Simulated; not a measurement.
# How the conductance of Rh/BeO/Rh changes with thickness, part 3 of 6

Wanted: T(E), the conductance and its decay constant for Rh/BeO/Rh. Both electrodes are Rh fcc(111); the barrier is BeO wurtzite(0001) (whole bilayers). In the first transport cell, after relaxation, the nearest pair of electrode and barrier is Rh–O at 2.14 Å, along the normal, at the lower face and Rh–Be at 2.49 Å, along the normal, at the upper one. All share a net of side 2.709 Å, which strains the lower electrode by +0.0 % and the barrier by +0.0 %, against typed lattice constants near PBE's. The first steps treat the bulk electrodes alone.

PBE DFT, plane waves, PAW files (the session's first sound run).

So far. Step 3 (Relaxation): The largest force component on a free atom ends at 0.027 eV/Å. The work functions of the outer faces are 5.12 and 5.17 eV.

### 4. Transmission over a wide range of energy

This step: PBE DFT, plane waves, PAW files; ballistic transmission by layer matching between semi-infinite leads.

System of this step: Rh/BeO/Rh. The cell holds 24 atoms: 16 Rh, 4 O and 4 Be. Its edges and angles: a = 2.709 Å, b = 2.709 Å, c = 56.651 Å, α = 90.0°, β = 90.0°, γ = 120.0°. Regions: left electrode, 8 atoms (8 Rh); barrier, 8 atoms (4 O and 4 Be); right electrode, 8 atoms (8 Rh). Vacuum lies along c.

The relaxed core is set between ideal electrode layers (this cell holds 8 atomic planes between the electrodes; where that differs from the relaxed slab, whole periods were copied in or cut out without a new relaxation), which the solver continues as semi-infinite leads. A wide energy window on a coarse mesh (18×18) shows where the Fermi level lies against the barrier's bands; the projected density of states shows how far the metals' states reach in.

File input.yaml:

```yaml
crystal:
  lattice:
    - [2.709, 0.0, 0.0]
    - [-1.3545, 2.3460628189, 0.0]
    - [0.0, 0.0, 56.6513745088]
  atoms:
    - { symbol: Rh, position: [0.66666667, 0.33333333, 0.1235627566] }
    - { symbol: Rh, position: [0.0, 0.0, 0.162624899] }
    - { symbol: Rh, position: [0.33333333, 0.66666667, 0.2016870414] }
    - { symbol: Rh, position: [0.66666667, 0.33333333, 0.2407491839] }
    - { symbol: Rh, position: [0.0, 0.0, 0.2798113263] }
    - { symbol: Rh, position: [0.33333333, 0.66666667, 0.3188734687] }
    - { symbol: Rh, position: [0.66666667, 0.33333333, 0.3579356111] }
    - { symbol: Rh, position: [0.0, 0.0, 0.3961840448] }
    - { symbol: O, position: [0.0, 0.0, 0.4340180554] }
    - { symbol: Be, position: [0.33333333, 0.66666667, 0.442250744] }
    - { symbol: O, position: [0.33333333, 0.66666667, 0.4724080146] }
    - { symbol: Be, position: [0.0, 0.0, 0.481379154] }
    - { symbol: O, position: [0.0, 0.0, 0.5112725932] }
    - { symbol: Be, position: [0.33333333, 0.66666667, 0.52025165] }
    - { symbol: O, position: [0.33333333, 0.66666667, 0.5502656433] }
    - { symbol: Be, position: [0.0, 0.0, 0.5592008749] }
    - { symbol: Rh, position: [0.0, 0.0, 0.6031159439] }
    - { symbol: Rh, position: [0.33333333, 0.66666667, 0.6420643889] }
    - { symbol: Rh, position: [0.66666667, 0.33333333, 0.6811265313] }
    - { symbol: Rh, position: [0.0, 0.0, 0.7201886737] }
    - { symbol: Rh, position: [0.33333333, 0.66666667, 0.7592508161] }
    - { symbol: Rh, position: [0.66666667, 0.33333333, 0.7983129586] }
    - { symbol: Rh, position: [0.0, 0.0, 0.837375101] }
    - { symbol: Rh, position: [0.33333333, 0.66666667, 0.8764372434] }
kpoints:
  mp_grid: { grid: [12, 12, 1] }
scf:
  occupations: { method: fermi_dirac, width: 0.1 }
  max_iter: 150
hamiltonian:
  xc: pbe
output:
  transmission:
    kmesh: [18, 18]
    e_range: [-2, 3]
    de: 0.1
    leads: [[3, 4], [20, 21]]
  dos: { projected: true, e_range: [-6, 5], de: 0.05 }
  write_potential: true
  write_density: true
  volumetric_format: npy
  elf: true
```

The run is started by

```bash
> dft run input.yaml --threads 4 --pin off --max-ram 10240MiB --backend cpu --events-out ev --progress --plain --runs-dir out
```

Numbers of over 12 decimals in the logs are rounded to 6 here.

Log:

```text
[...]
Crystal: 24 atoms, lattice volume = 360.047 Å³
Basis set: ecut = 420 eV, 7107 PW (Γ)
Bands: 183, of which v1, the nominal top of the filled ones, is band 152 counted from 1 (151 counted from 0)
Symmetry: 6 space group operations
[...]
k-points: 19 of 144 (time reversal used)
[...]
SCF iter   1: F=—  HF=-105098.269968 eV  |F-HF|=—  |Δ(HF+E_count)|=         —  Δρ=7.27e-2  dr2=2.81e3  ethr=1.77e-3  ⟨swp⟩=7.1  Hψ=14314  notcnv=0  defer=88
[...]
SCF iter  10: F=-105095.727553 eV  HF=-105095.727553 eV  |F-HF|=3.83e-8  |Δ(HF+E_count)|=   3.87e-8  Δρ=1.93e-6  dr2=4.56e-8  ethr=3.29e-11  ⟨swp⟩=12.2  Hψ=11458  notcnv=0
SCF 1 converged in 10 iterations: F = -105095.727553 eV  dr2 = 4.56e-8
[...]
transmission: 194 of 1924 steps passed
transmission: 386 of 1924 steps passed
[...]
transmission: 1924 of 1924 steps passed
WARN: The output density's exchange-correlation potential varies sharply where the density is thin. Do not read a vacuum level from v_tot or v_xc, or from such a field of the output density. On a cell that repeats whose density bears no net charge and no dipole along the vacuum's axis use v_es (v_loc + v_h of the components); under efield.dipole_correction with no amplitude use v_es + v_field, which holds any externa [...]
SCF converged after 10 iterations
Free energy (F): -105095.727553 eV
[...]
Internal energy: -105094.944527 eV  (E = F + TS)
E sigma→0 (E₀):  -105095.336040 eV
Entropy (-TS):   -0.783025 eV (-32.626 meV/atom)
Fermi energy:    13.787345 eV
[...]
--- Band table (eV; the first three rows and the last of 19) ---
  k-point 0: bands = [... 148 lower, 12.8262, 12.8262, 12.8780, 12.8780, 13.0233, 13.0233, 13.0819, 13.0819, ... 27 higher]
  k-point 1: bands = [... 148 lower, 12.7470, 12.7526, 12.9119, 12.9191, 12.9390, 12.9475, 12.9938, 13.0780, ... 27 higher]
  k-point 2: bands = [... 148 lower, 12.4566, 12.6208, 12.6264, 12.6645, 12.7487, 12.9130, 12.9555, 13.0140, ... 27 higher]
  k-point 18: bands = [... 148 lower, 13.8930, 13.8948, 13.9134, 13.9228, 13.9645, 14.1173, 14.1226, 14.1252, ... 27 higher]
--- Transmission ---
  basis      : 55 plane waves across, 52 finite elements along
  points     : 37, standing for a mesh of 18 x 18
  energies   : 51 from -2.000000 to 3.000000 eV about the Fermi level, 0.100000 eV apart; the leads are filled to 0.000000 eV, and channels, transmission and decay are at 0.000000 eV
  crystal 0  : Rh1, at the sites [3, 4], period 2.2129 Å, over 15.49 Å; its Hamiltonian steps by up to 13.9 meV
    offset         : up to 0.0000 Å between an atom of the period and one for which it stands
    channels       : 1.740741e0 a spin
    conductance    : none, the energies end too early or step too widely for 300 K: set another output.transmission.e_range or a lower de, or, where they end at an eighth of basis.ecutwfc, a higher one
[...]
channels       : 1.740741e0 a spin
[...]
junction   : crystal 0 to crystal 1, 14.05 to 40.39 Å
    transmission   : 1.131374e-4 a spin
[...]
```

The job ended after 2 min (4 threads of Arm Neoverse V1, shared host; peak memory 2.2 GiB).

This step gave:

```
free energy                                         : -105095.7276 eV
Fermi energy                                        : 13.79 eV
level to which the leads are filled                 : 0 eV from the Fermi level
transmission at the Fermi level (a spin, zone mean) : 1.13e-4
channels of the lower lead                          : 1.741
channels of the upper lead                          : 1.741
potential step in the lower lead                    : 13.9 meV
potential step in the upper lead                    : 6.3 meV
```

One spin. The transmission, zone mean by energy, zero at the Fermi level:

| energy (eV) | transmission, zone mean |
| --- | --- |
| -2.00 | 0.00302 |
| -1.90 | 0.00221 |
| -1.70 | 0.00195 |
| -1.60 | 0.00390 |
| -1.50 | 9.2e-4 |
| -1.30 | 8.8e-4 |
| -1.20 | 4.5e-4 |
| -1.10 | 7.4e-4 |
| -0.90 | 3.5e-4 |
| -0.80 | 2.6e-4 |
| -0.60 | 2.7e-4 |
| -0.50 | 2.5e-4 |
| -0.40 | 2.4e-4 |
| -0.20 | 1.4e-4 |
| -0.10 | 9.0e-5 |
| 0.00 | 1.1e-4 |
| 0.20 | 8.9e-5 |
| 0.30 | 8.8e-5 |
| 0.40 | 9.1e-5 |
| 0.60 | 8.0e-5 |
| 0.70 | 7.6e-5 |
| 0.80 | 7.5e-5 |
| 1.00 | 7.1e-5 |
| 1.10 | 7.2e-5 |
| 1.20 | 7.1e-5 |
| 1.40 | 6.5e-5 |
| 1.50 | 6.2e-5 |
| 1.60 | 5.8e-5 |
| 1.80 | 4.9e-5 |
| 1.90 | 4.8e-5 |
| 2.10 | 7.5e-5 |
| 2.20 | 5.9e-5 |
| 2.30 | 5.7e-5 |
| 2.50 | 6.3e-5 |
| 2.60 | 5.6e-5 |
| 2.70 | 5.1e-5 |
| 2.90 | 5.5e-5 |
| 3.00 | 8.0e-5 |

One spin. The open channels, zone mean by energy, zero at the Fermi level:

```csv
energy (eV),lower lead,upper lead
-2.00,1.83,1.83
-1.90,1.81,1.81
-1.70,1.72,1.72
-1.60,1.72,1.72
-1.50,1.83,1.85
-1.30,1.99,1.96
-1.20,1.83,1.83
-1.10,1.94,1.94
-0.90,1.85,1.85
-0.80,1.69,1.69
-0.60,1.67,1.67
-0.50,1.78,1.78
-0.40,1.85,1.85
-0.20,1.69,1.69
-0.10,1.63,1.63
0.00,1.74,1.74
0.20,1.89,1.89
0.30,2,2
0.40,2,2.07
0.60,1.41,1.45
0.70,1.04,1.08
0.80,0.954,0.954
1.00,0.639,0.639
1.10,0.602,0.602
1.20,0.583,0.583
1.40,0.583,0.583
1.50,0.620,0.620
1.60,0.657,0.657
1.80,0.676,0.676
1.90,0.676,0.676
2.10,0.731,0.731
2.20,0.694,0.694
2.30,0.731,0.731
2.50,0.75,0.75
2.60,0.75,0.75
2.70,0.769,0.769
2.90,0.769,0.769
3.00,0.787,0.787
```

Transmission over k1 and k2. At 0.0000 eV from the Fermi level.

Values in units of 1e-3, 12 rows by 16 columns, each cell a mean:
```
0.5 0.1 0.1 0.1 0.0 0.0 0.1 0.1 0.2 0.5 0.0 0.0 0.0 0.0 0.0 0.0
0.0 0.1 0.1 0.1 0.0 0.0 0.0 0.1 0.1 0.1 0.0 0.0 0.0 0.0 0.0 0.0
0.0 0.0 0.0 0.0 0.0 0.0 0.0 0.0 0.0 0.0 0.0 0.0 0.0 0.0 0.0 0.0
0.0 0.0 0.0 0.0 0.0 0.0 0.1 0.1 0.1 0.0 0.0 0.0 0.0 0.0 0.0 0.0
0.3 0.1 0.1 0.0 0.0 0.1 0.3 0.4 0.4 0.2 0.1 0.0 0.0 0.1 0.1 0.3
0.4 0.1 0.1 0.1 0.0 0.1 0.3 0.4 3.1 0.4 0.2 0.0 0.0 0.1 0.1 0.4
0.6 0.5 0.1 0.1 0.0 0.0 0.1 0.3 0.4 0.4 0.3 0.1 0.0 0.0 0.1 0.1
0.0 0.0 0.0 0.0 0.0 0.0 0.0 0.1 0.2 0.3 0.2 0.1 0.0 0.0 0.0 0.0
0.0 0.0 0.0 0.0 0.0 0.0 0.0 0.0 0.0 0.0 0.0 0.0 0.0 0.0 0.0 0.0
0.0 0.0 0.0 0.0 0.0 0.0 0.1 0.1 0.1 0.0 0.0 0.0 0.0 0.1 0.1 0.1
0.3 0.0 0.0 0.0 0.0 0.0 0.0 0.3 0.2 0.1 0.1 0.0 0.0 0.1 0.1 0.1
0.4 0.5 0.0 0.0 0.0 0.0 0.0 0.8 0.2 0.5 0.0 0.0 0.0 0.0 0.0 0.6
```
Columns: k1 (b1) from -0.5 to 0.444; rows upwards: k2 (b2) from -0.5 to 0.444.

Open channels of the lower lead over k1 and k2. At 0.0000 eV from the Fermi level.

Values, 12 rows by 16 columns, each cell a mean:
```
2.07 2.52 2.11 1.89 1.15 1.00 1.78 2.30 2.59 1.85 1.22 1.15 1.15 1.00 1.26 1.04
1.41 2.15 2.56 2.19 1.81 1.22 1.78 2.30 2.07 2.52 1.67 1.15 1.15 1.89 1.56 1.04
1.00 1.15 1.78 2.00 2.00 2.00 2.00 2.00 2.00 2.00 1.67 1.00 1.00 1.00 1.26 1.04
1.00 1.00 1.11 1.63 2.00 2.00 2.00 2.00 2.00 2.00 1.67 1.00 1.00 1.00 1.26 1.04
2.00 2.07 2.22 2.00 2.00 2.00 2.00 2.00 2.00 2.00 2.00 2.00 2.00 2.22 2.07 1.41
2.67 2.59 2.22 2.00 2.00 2.00 2.00 2.00 2.59 2.00 2.00 2.00 2.00 2.22 2.07 2.59
1.96 1.74 2.22 2.37 2.00 2.00 2.00 2.00 2.00 2.00 2.00 2.00 2.00 2.00 2.52 2.07
1.30 1.07 1.33 1.33 1.33 1.33 1.85 2.00 2.00 2.00 2.00 2.00 2.00 1.56 1.33 1.33
1.00 1.15 1.44 1.00 1.00 1.00 1.78 2.00 2.00 2.00 2.00 2.00 2.00 2.00 1.48 1.04
1.00 1.00 1.44 1.74 1.00 1.00 1.78 2.59 2.00 2.00 1.78 1.63 2.00 2.00 2.52 1.78
1.89 1.15 1.44 1.00 1.37 1.22 1.52 1.96 2.37 2.52 1.67 1.00 1.37 2.33 2.15 2.30
2.56 1.67 1.44 1.00 1.00 1.00 1.52 1.96 2.89 2.00 1.67 1.00 1.00 1.22 1.85 2.30
```
Columns: k1 (b1) from -0.5 to 0.444; rows upwards: k2 (b2) from -0.5 to 0.444.

Projected DOS an atom over height of the atomic layer and energy from the Fermi level. Layers: Rh Rh Rh Rh Rh Rh Rh Rh O Be O Be O Be O Be Rh Rh Rh Rh Rh Rh Rh Rh; projections on atoms miss part of the total, and the computed bands can run out at the top of the range; a column is the mean of 2 neighbouring layers, the last of those left over.

Values in states/eV, 22 rows by 12 columns, each cell a mean:
```
0.12 0.13 0.12 0.15 0.03 0.01 0.00 0.06 0.11 0.13 0.13 0.13
0.16 0.15 0.14 0.17 0.03 0.01 0.00 0.07 0.14 0.15 0.15 0.15
0.19 0.16 0.16 0.17 0.01 0.00 0.00 0.07 0.16 0.17 0.16 0.19
0.21 0.18 0.18 0.18 0.01 0.00 0.00 0.07 0.21 0.20 0.19 0.22
0.22 0.20 0.20 0.19 0.01 0.00 0.00 0.05 0.21 0.19 0.19 0.22
0.22 0.20 0.20 0.18 0.01 0.00 0.00 0.04 0.24 0.21 0.21 0.23
0.25 0.22 0.22 0.20 0.01 0.00 0.00 0.03 0.25 0.21 0.21 0.24
0.27 0.24 0.23 0.23 0.01 0.00 0.00 0.02 0.31 0.25 0.25 0.28
1.06 1.14 1.19 1.41 0.10 0.00 0.00 0.02 1.01 1.13 1.13 1.05
1.95 1.80 1.74 1.63 0.04 0.00 0.00 0.03 1.67 1.83 1.84 1.99
1.66 1.26 1.27 1.37 0.04 0.00 0.00 0.04 1.50 1.26 1.25 1.62
1.68 1.28 1.30 1.45 0.05 0.00 0.00 0.05 1.82 1.30 1.31 1.72
1.56 1.63 1.66 1.41 0.05 0.00 0.01 0.05 1.53 1.59 1.61 1.53
1.54 1.19 1.23 1.34 0.07 0.01 0.01 0.05 1.53 1.16 1.18 1.54
2.01 1.64 1.57 1.85 0.12 0.02 0.01 0.04 2.08 1.64 1.60 1.98
1.97 2.15 2.12 1.91 0.18 0.10 0.03 0.03 2.01 2.16 2.16 1.97
1.31 1.43 1.46 1.33 0.37 0.46 0.21 0.07 1.30 1.46 1.47 1.33
1.23 1.38 1.37 1.18 0.66 0.97 0.57 0.27 1.17 1.35 1.35 1.19
1.38 1.17 1.18 1.20 0.70 0.88 1.04 0.62 1.46 1.18 1.17 1.42
1.74 1.61 1.62 1.79 0.56 0.55 0.72 0.72 1.74 1.62 1.61 1.73
1.18 1.91 1.84 1.55 0.59 0.45 0.60 0.82 1.17 1.90 1.91 1.19
0.33 0.79 0.81 0.67 0.39 0.44 0.41 0.61 0.34 0.76 0.78 0.32
```
Columns: height of the atomic layer (Å) from 8.11 to 48.5 (not evenly spaced); rows upwards: energy from the Fermi level (eV) from -6 to 5.

ELF in the ca plane at fractional y = 0.000, with atoms of Rh and O and Be within 0.2 Å of it. It is the smooth field of the valence electrons, not physical close to the nuclei.

Values, 5 rows by 16 columns, each cell a mean:
```
0.65 0.12 0.13 0.61 0.72 0.23 0.17 0.23 0.44 0.70 0.30 0.23 0.20 0.22 0.24 0.55
0.44 0.35 0.55 0.26 0.57 0.22 0.62 0.25 0.25 0.34 0.23 0.31 0.24 0.29 0.25 0.29
0.18 0.45 0.62 0.11 0.22 0.25 0.69 0.25 0.23 0.25 0.23 0.39 0.26 0.35 0.29 0.24
0.58 0.25 0.42 0.40 0.73 0.21 0.49 0.24 0.30 0.48 0.25 0.25 0.22 0.25 0.24 0.38
0.62 0.08 0.04 0.67 0.62 0.25 0.06 0.24 0.50 0.74 0.32 0.25 0.19 0.23 0.25 0.60
```
Columns run along c (16.0 Å, from fractional 0.44 to 0.72 of the cell), rows up along a (2.7 Å). Atoms in or near the plane, at fractional coordinates: Be at (0.48, 0.00), O at (0.51, 0.00), Be at (0.56, 0.00), Rh at (0.60, 0.00), Rh at (0.72, 0.00).

Electrostatic potential energy in the ca plane at fractional y = 0.000, with atoms of Rh and O and Be within 0.2 Å of it. With pseudopotentials it is smooth inside the atoms' cores, unlike the true potential.

Ten even steps from '0' (-56 eV) to '9' (16 eV), each cell a mean:
```
37999743685337999743689710027999999999999720
79999877898679999877899852258998899998899852
99999999999999999999999987789987789987789987
88999999999988999999999999999975579975579999
99999999999998999999999998899986689986689998
89999988999889999988999974479998899998899974
58999855797458999855799830038999999999999830
26999732585237999732589610017999999999999710
```
Columns run along c (16.0 Å, from fractional 0.44 to 0.72 of the cell; values clipped at the 3rd and 97th percentile), rows up along a (2.7 Å). Atoms in or near the plane, at fractional coordinates: Be at (0.48, 0.00), O at (0.51, 0.00), Be at (0.56, 0.00), Rh at (0.60, 0.00), Rh at (0.72, 0.00).

Valence density in the ca plane at fractional y = 0.000, with atoms of Rh and O and Be within 0.2 Å of it. It is the smooth field of the valence electrons, not physical close to the nuclei.

Ten steps, logarithmic in the rise over the least value, from '0' (0 e/Å³) to '9' (13 e/Å³), each cell a mean:
```
32222111122224799743687520011013687520011001
22233211233223677532455410122112455420122210
22344322344322344311233211233211233211233210
12455322455421222100011101233210011101233210
22455322355322233210122111233210122111233210
22333222233223566422344310122211344310122210
32222111222224788733577520011113577520011111
42121111112225899844688620010014688630000001
```
Columns run along c (16.0 Å, from fractional 0.30 to 0.58 of the cell), rows up along a (2.7 Å). Atoms in or near the plane, at fractional coordinates: Rh at (0.40, 0.00), O at (0.43, 0.00), Be at (0.48, 0.00), O at (0.51, 0.00), Be at (0.56, 0.00).

At the Fermi level the transmission is 1.1e-4, as a zone mean for one spin on this coarse mesh. At the Fermi level the layers of this cell's barrier hold from 9.5e-5 to 0.12 states an eV and atom. In the worse lead the potential repeats within 14 meV, which the program lets pass.

(Part 3 of 6 ends here.)

[Logs are printed without paths, hosts, clocks, repeated set-up lines and the standing remarks that a program may print on its own settings, such as how far it seeks lower states.]

[Hosts, paths, dates, database ids (printed as entryN), source tags and the programs' standing remarks are cut or masked in the printed files.]
